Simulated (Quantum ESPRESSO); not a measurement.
# Carriers in KNaF2 (invented, alpha-NaFeO2 type), part 6 of 7

How do electrons and holes move in KNaF2 (invented, alpha-NaFeO2 type)? Find the band edges, their curvature and the transport coefficients against doping.

Quantum ESPRESSO 7.5; DFT PBEsol, scalar-relativistic, plane waves, GBRV ultrasoft pseudopotentials.

So far. Step 4 (Ground state): At this level the gap is 6.07 eV on the k-mesh of the self-consistent run, which can miss the band edges. Step 6 (Bands along a path): On this path the gap is direct, 6.07 eV, with the valence top at Γ and the conduction bottom at Γ. The relaxed cell has a = 3.502, c = 17.404 Å (conventional setting).

## (8) Search between mesh points

Input file bands.in:

```
 &control
  verbosity = 'high'
    calculation='bands',
    prefix='x',
    outdir='./tmp',
    pseudo_dir='./pseudo',
 /
 &system
  nbnd = 26
    ibrav=0,
    nat=4,
    ntyp=3,
    ecutwfc=45.0,
    ecutrho=270.0,
    occupations='fixed',
 /
 &electrons
  diago_full_acc = .true.
  diago_thr_init = 1.0d-9
    conv_thr=1.0d-12,
    mixing_beta=0.7,
    electron_maxstep=100,
 /
ATOMIC_SPECIES
 Na     22.9898  Na.upf
 K      39.0983  K.upf
 F      18.9984  F.upf
CELL_PARAMETERS angstrom
     1.750965022    1.010920127    5.801331318
    -1.750965022    1.010920127    5.801331318
     0.000000000   -2.021840254    5.801331318
ATOMIC_POSITIONS crystal
 Na     0.000000000   0.000000000   0.000000000
 K      0.500000000   0.500000000   0.500000000
 F      0.259784752   0.259784752   0.259784752
 F      0.740215248   0.740215248   0.740215248
K_POINTS crystal
 19
   0.236719455  0.342316715 -0.408893882 1
   0.244859044  0.334177126 -0.408893882 1
   0.241418849  0.347016109 -0.418292671 1
   0.263687700  0.369284961 -0.381925637 1
   0.245797987  0.339884130 -0.415539829 1
   0.239152040  0.333238183 -0.402247935 1
   0.261544443  0.355630586 -0.389824453 1
   0.223405584  0.317491727 -0.427963312 1
   0.259111857  0.364709118 -0.396470400 1
   0.220972999  0.326570259 -0.434609259 1
   0.228579865  0.350456305 -0.408893882 1
   0.232020060  0.337617321 -0.399495094 1
   0.209751209  0.315348469 -0.435862128 1
   0.227640922  0.344749300 -0.402247935 1
   0.234286869  0.351395247 -0.415539829 1
   0.211894466  0.329002844 -0.427963312 1
   0.250033325  0.367141703 -0.389824453 1
   0.214327052  0.319924312 -0.421317365 1
   0.252465911  0.358063171 -0.383178506 1
```

Command:

```console
$ OMP_NUM_THREADS=1 mpirun -n 4 pw.x -nk 4 -in bands.in > bands.out
```

The log of the run:

```text
[banner, memory and clock lines left out]
Program PWSCF v.7.5

     Atomic positions and unit cell read from directory:
     ./tmp/x.save/

     Message from routine setup:
     using ibrav=0 with symmetry is DISCOURAGED, use correct ibrav instead

     G-vector sticks info

     bravais-lattice index     =            0
     lattice parameter (alat)  =      11.6096  a.u.
     unit-cell volume          =     415.7860 (a.u.)^3
     number of atoms/cell      =            4
     number of atomic types    =            3
     number of electrons       =        32.00
[...]
k =-0.1567 1.4148 0.0601 (  2109 PWs)   bands (ev):

[...]
18.3900  18.6238

          k =-0.1853 1.4434 0.0601 (  2114 PWs)   bands (ev):

[...]
18.2694  18.5565

          k =-0.1853 1.4148 0.0886 (  2112 PWs)   bands (ev):

[...]
18.2006  18.8162

     [... levels at further points cut ...]
          k =-0.1853 1.3946 0.0803 (  2112 PWs)   bands (ev):

[...]
-8.0361  -7.9723   0.3408   0.4967   0.8957   1.0702   1.1529   1.2545
    10.3105  10.4354  11.7342  12.2761  14.3305  14.4489  15.0360  16.5233
    18.1651  18.8190

     XML data file, pseudopotentials, collected wavefunctions
```

The job ended after 8 s (4 MPI ranks of Intel Xeon Platinum 8375C at 2.90GHz (Ice Lake), shared host; peak memory 0.09 GiB).

## (9) Effective masses

Central differences along 13 directions give the curvature at each extremum. Two step lengths are used, which the caption names.

Input file bands.in:

```
 &control
  verbosity = 'high'
    calculation='bands',
    prefix='x',
    outdir='./tmp',
    pseudo_dir='./pseudo',
 /
 &system
  nbnd = 26
    ibrav=0,
    nat=4,
    ntyp=3,
    ecutwfc=45.0,
    ecutrho=270.0,
    occupations='fixed',
 /
 &electrons
  diago_full_acc = .true.
  diago_thr_init = 1.0d-9
    conv_thr=1.0d-12,
    mixing_beta=0.7,
    electron_maxstep=100,
 /
ATOMIC_SPECIES
 Na     22.9898  Na.upf
 K      39.0983  K.upf
 F      18.9984  F.upf
CELL_PARAMETERS angstrom
     1.750965022    1.010920127    5.801331318
    -1.750965022    1.010920127    5.801331318
     0.000000000   -2.021840254    5.801331318
ATOMIC_POSITIONS crystal
 Na     0.000000000   0.000000000   0.000000000
 K      0.500000000   0.500000000   0.500000000
 F      0.259784752   0.259784752   0.259784752
 F      0.740215248   0.740215248   0.740215248
K_POINTS crystal
 159
   0.000000000  0.000000000  0.000000000 1
   0.002229398 -0.002229398  0.000000000 1
   0.001287143  0.001287143 -0.002574287 1
   0.007386484  0.007386484  0.007386484 1
   0.002486570 -0.000666274 -0.001820296 1
   0.000666274 -0.002486570  0.001820296 1
   0.006799456  0.003646611  0.005223033 1
  -0.003646611 -0.006799456 -0.005223033 1
      [... 151 more points cut here ...]
```

The log of the run:

```text
[banner, memory and clock lines left out]
Program PWSCF v.7.5

     Atomic positions and unit cell read from directory:
     ./tmp/x.save/

     Message from routine setup:
     using ibrav=0 with symmetry is DISCOURAGED, use correct ibrav instead

     G-vector sticks info

     bravais-lattice index     =            0
     lattice parameter (alat)  =      11.6096  a.u.
     unit-cell volume          =     415.7860 (a.u.)^3
     number of atoms/cell      =            4
     number of atomic types    =            3
     number of electrons       =        32.00
     number of Kohn-Sham states=           26
     kinetic-energy cutoff     =      45.0000  Ry
     charge density cutoff     =     270.0000  Ry
     Exchange-correlation= SLA  PW   PSX  PSC
                           (   1   4  10   8   0   0   0)

     celldm(1)=  11.609639  celldm(2)=   0.000000  celldm(3)=   0.000000
     celldm(4)=   0.000000  celldm(5)=   0.000000  celldm(6)=   0.000000

     crystal axes: (cart. coord. in units of alat)
               a(1) = (   0.285008   0.164550   0.944295 )
               a(2) = (  -0.285008   0.164550   0.944295 )
               a(3) = (   0.000000  -0.329099   0.944295 )

     reciprocal axes: (cart. coord. in units 2 pi/alat)
               b(1) = (  1.754334  1.012865  0.352997 )
               b(2) = ( -1.754334  1.012865  0.352997 )
               b(3) = (  0.000000 -2.025731  0.352997 )

     PseudoPot. # 1 for Na read from file:
     ./pseudo/Na.upf
     Pseudo is Ultrasoft, Zval =  9.0
     Using radial grid of  819 points,  5 beta functions with:
                l(1) =   0
                l(2) =   0
                l(3) =   1
                l(4) =   1
                l(5) =   2
     Q(r) pseudized with  8 coefficients,  rinner =    1.250   1.250   1.250
                                                       1.250   1.250

     PseudoPot. # 2 for K  read from file:
     ./pseudo/K.upf
     Pseudo is Ultrasoft + core correction, Zval =  9.0
     Using radial grid of  841 points,  6 beta functions with:
                l(1) =   0
                l(2) =   0
                l(3) =   1
                l(4) =   1
                l(5) =   2
                l(6) =   2
     Q(r) pseudized with  6 coefficients,  rinner =    1.500   1.500   1.500
                                                       1.500   1.500

     PseudoPot. # 3 for F  read from file:
     ./pseudo/F.upf
     Pseudo is Ultrasoft, Zval =  7.0
     Using radial grid of  799 points,  4 beta functions with:
                l(1) =   0
                l(2) =   0
                l(3) =   1
                l(4) =   1
     Q(r) pseudized with  8 coefficients,  rinner =    0.950   0.950   0.950

     atomic species   valence    mass     pseudopotential
     Na                9.00    22.98980     Na( 1.00)
     K                 9.00    39.09830     K ( 1.00)
     F                 7.00    18.99840     F ( 1.00)

     12 Sym. Ops., with inversion, found

   Cartesian axes

     site n.     atom                  positions (alat units)
         1        Na     tau(   1) = (   0.0000000   0.0000000   0.0000000  )
         2        K      tau(   2) = (   0.0000000   0.0000000   1.4164430  )
         3        F      tau(   3) = (   0.0000000   0.0000000   0.7359406  )
         4        F      tau(   4) = (  -0.0000000  -0.0000000   2.0969454  )

   Crystallographic axes

     site n.     atom                  positions (cryst. coord.)
         1        Na     tau(   1) = (  0.0000000  0.0000000  0.0000000  )
         2        K      tau(   2) = (  0.5000000  0.5000000  0.5000000  )
         3        F      tau(   3) = (  0.2597848  0.2597848  0.2597848  )
         4        F      tau(   4) = (  0.7402152  0.7402152  0.7402152  )

     number of k points=   159
                       cart. coord. in units 2pi/alat
        k(    1) = (   0.0000000   0.0000000   0.0000000), wk =   0.0125786
        k(    2) = (   0.0078222   0.0000000  -0.0000000), wk =   0.0125786
        k(    3) = (   0.0000000   0.0078222  -0.0000000), wk =   0.0125786
        k(    4) = (   0.0000000   0.0000000   0.0078222), wk =   0.0125786
        k(    5) = (   0.0055311   0.0055311   0.0000000), wk =   0.0125786
        k(    6) = (   0.0055311  -0.0055311  -0.0000000), wk =   0.0125786
        [...]

                       cryst. coord.
        k(    1) = (   0.0000000   0.0000000   0.0000000), wk =   0.0125786
        k(    2) = (   0.0022294  -0.0022294  -0.0000000), wk =   0.0125786
        k(    3) = (   0.0012871   0.0012871  -0.0025743), wk =   0.0125786
        k(    4) = (   0.0073865   0.0073865   0.0073865), wk =   0.0125786
        k(    5) = (   0.0024866  -0.0006663  -0.0018203), wk =   0.0125786
        k(    6) = (   0.0006663  -0.0024866   0.0018203), wk =   0.0125786
        [...]

     Dense  grid:    31101 G-vectors     FFT dimensions: (  64,  64,  64)

     Smooth grid:    16949 G-vectors     FFT dimensions: (  50,  50,  50)

     Dynamical RAM for                 wfc:       0.84 MB

     Dynamical RAM for     wfc (w. buffer):       0.84 MB

     Dynamical RAM for           str. fact:       1.42 MB

     Dynamical RAM for           local pot:       0.00 MB

     Dynamical RAM for          nlocal pot:       1.52 MB

     Dynamical RAM for                qrad:       3.96 MB

     Dynamical RAM for          rho,v,vnew:       7.42 MB

     Dynamical RAM for           G-vectors:       1.91 MB

     Dynamical RAM for          h,s,v(r/c):       0.12 MB

     Dynamical RAM for          <psi|beta>:       0.02 MB

     Dynamical RAM for                 psi:       1.68 MB

     Dynamical RAM for                hpsi:       1.68 MB

     Dynamical RAM for                spsi:       1.68 MB

     Dynamical RAM for      wfcinit/wfcrot:       1.70 MB

     Dynamical RAM for           addusdens:      22.66 MB

     The potential is recalculated from file :
     ./tmp/x.save/charge-density

     Starting wfcs are   21 randomized atomic wfcs +    5 random wfcs

     Band Structure Calculation
     Davidson diagonalization with overlap

     Computing kpt #:     1  of    40 on this pool

     Computing kpt #:     2  of    40 on this pool

     Computing kpt #:     3  of    40 on this pool

     Computing kpt #:     4  of    40 on this pool

     Computing kpt #:     5  of    40 on this pool

     Computing kpt #:     6  of    40 on this pool

     Computing kpt #:     7  of    40 on this pool

     Computing kpt #:     8  of    40 on this pool

     Computing kpt #:     9  of    40 on this pool

     Computing kpt #:    10  of    40 on this pool

     Computing kpt #:    11  of    40 on this pool

     Computing kpt #:    12  of    40 on this pool

     Computing kpt #:    13  of    40 on this pool

     Computing kpt #:    14  of    40 on this pool

     Computing kpt #:    15  of    40 on this pool

     Computing kpt #:    16  of    40 on this pool

[...]
c_bands:  1 eigenvalues not converged

[...]
c_bands:  1 eigenvalues not converged

[...]
Computing kpt #:    33  of    40 on this pool

     Computing kpt #:    34  of    40 on this pool

     Computing kpt #:    35  of    40 on this pool

     Computing kpt #:    36  of    40 on this pool

     Computing kpt #:    37  of    40 on this pool

     Computing kpt #:    38  of    40 on this pool

     Computing kpt #:    39  of    40 on this pool

     Computing kpt #:    40  of    40 on this pool

     ethr =  1.00E-09,  avg # of iterations = 62.9

     End of band structure calculation

          k = 0.0000 0.0000 0.0000 (  2111 PWs)   bands (ev):

   -45.6613 -24.5947 -18.0724 -17.7152 -17.7152 -17.4389 -17.1300  -7.9790
    -7.8169  -7.8169   0.1666   0.9915   0.9915   1.3054   1.3054   1.3567
     7.4231  10.6285  11.8059  12.7999  12.7999  14.6743  14.6743  15.6348
    19.9243  20.1520

          k = 0.0078 0.0000-0.0000 (  2113 PWs)   bands (ev):

   -45.6613 -24.5947 -18.0724 -17.7154 -17.7152 -17.4388 -17.1300  -7.9791
    -7.8170  -7.8169   0.1667   0.9915   0.9915   1.3052   1.3054   1.3566
     7.4235  10.6287  11.8056  12.8000  12.8001  14.6743  14.6744  15.6348
    19.9238  20.1483

          k = 0.0000 0.0078-0.0000 (  2111 PWs)   bands (ev):

   -45.6613 -24.5947 -18.0724 -17.7154 -17.7152 -17.4388 -17.1300  -7.9791
    -7.8170  -7.8169   0.1667   0.9915   0.9915   1.3052   1.3054   1.3566
     7.4236  10.6287  11.8056  12.8000  12.8002  14.6744  14.6744  15.6349
    19.9238  20.1483

          k = 0.0000 0.0000 0.0078 (  2111 PWs)   bands (ev):

   -45.6613 -24.5947 -18.0724 -17.7152 -17.7152 -17.4390 -17.1299  -7.9790
    -7.8169  -7.8169   0.1667   0.9916   0.9916   1.3054   1.3054   1.3565
     7.4235  10.6282  11.8054  12.7999  12.7999  14.6743  14.6743  15.6350
    19.9243  20.1517

     [... levels at further points cut ...]
          k =-0.1576 1.3425 0.0310 (  2115 PWs)   bands (ev):

   -45.6584 -24.4899 -18.0275 -17.8737 -17.7362 -17.2809 -17.1424  -8.3459
    -8.0361  -7.9819   0.3388   0.4687   0.8764   1.0827   1.1311   1.2523
    10.2687  10.4948  11.9693  12.4949  14.3169  14.4815  15.1809  16.2603
    18.1339  18.7295

     XML data file, pseudopotentials, collected wavefunctions
```

Elapsed: 53 s, on 4 MPI ranks; peak memory 0.09 GiB; 3.5 min of CPU time.

Numbers from this step:

- gap: 6.066 eV
- least direct gap at the extrema: 6.066 eV

Principal masses from central differences at 0.008 and 0.03 1/Å; none where several bands meet, where no mass tensor could be fitted or where the gap at the point is too small for a parabola; 0.04 and 0.08 1/Å away from Γ, extrapolated to zero step, since the plane-wave count jumps with k. Band extrema:

```csv
band,point,k1,k2,k3,valleys in the zone,degeneracy,E - E_VBM (eV),direct gap there (eV),m1 (m_e),m2 (m_e),m3 (m_e),DOS mass of one valley (m_e),conductivity mass (m_e),non-parabolicity (1/eV)
conduction,Γ,0,0,0,1,1,6.066,6.066,0.533,0.535,0.557,0.541,0.541,-
valence,Γ,0,0,0,1,1,0,6.066,1.26,4.84,4.84,3.09,2.49,-
valence,"(0.24,0.36,0.62)",0.2424,0.358,-0.3848,12,1,-0.1018,9.089,2.19,9.06,15.1,6.69,4.73,-
```

Cartesian directions of the cell. Directional masses, by row:

```csv
band,point,branch from the edge,offset from the edge (eV),m along 100 (m_e),m along 010 (m_e),m along 001 (m_e),m along 110 (m_e),m along 101 (m_e),m along 011 (m_e),m along 111 (m_e)
conduction,Γ,1,0,0.536,0.533,0.557,0.533,0.545,0.545,0.541
valence,Γ,1,0,4.75,4.75,1.24,4.75,2.02,2.01,2.51
valence,Γ,2,0.0512,9.74,9.78,5.65,9.76,7.26,6,9.21
valence,Γ,3,0.0512,1.24,1.24,5.65,1.24,1.99,2.11,1.6
valence,"(0.24,0.36,0.62)",1,0,5.18,9.29,3,6.63,2.26,4.11,2.88
valence,"(0.24,0.36,0.62)",2,0.1004,-,7.44,13.2,-,8.37,6.35,10.9
```

The refined gap is 6.066 eV, within a few meV of the value on the ground-state mesh.

(Continued in part 7 of 7.)

[Launcher and loader lines and one remark on files are left out of these logs.]

[Logs are printed without paths, hosts, clocks, repeated set-up lines and the standing remarks that a program may print on its own settings, such as how far it seeks lower states.]

[Hosts, paths, dates, database ids (printed as entryN), source tags and the programs' standing remarks are cut or masked in the printed files.]
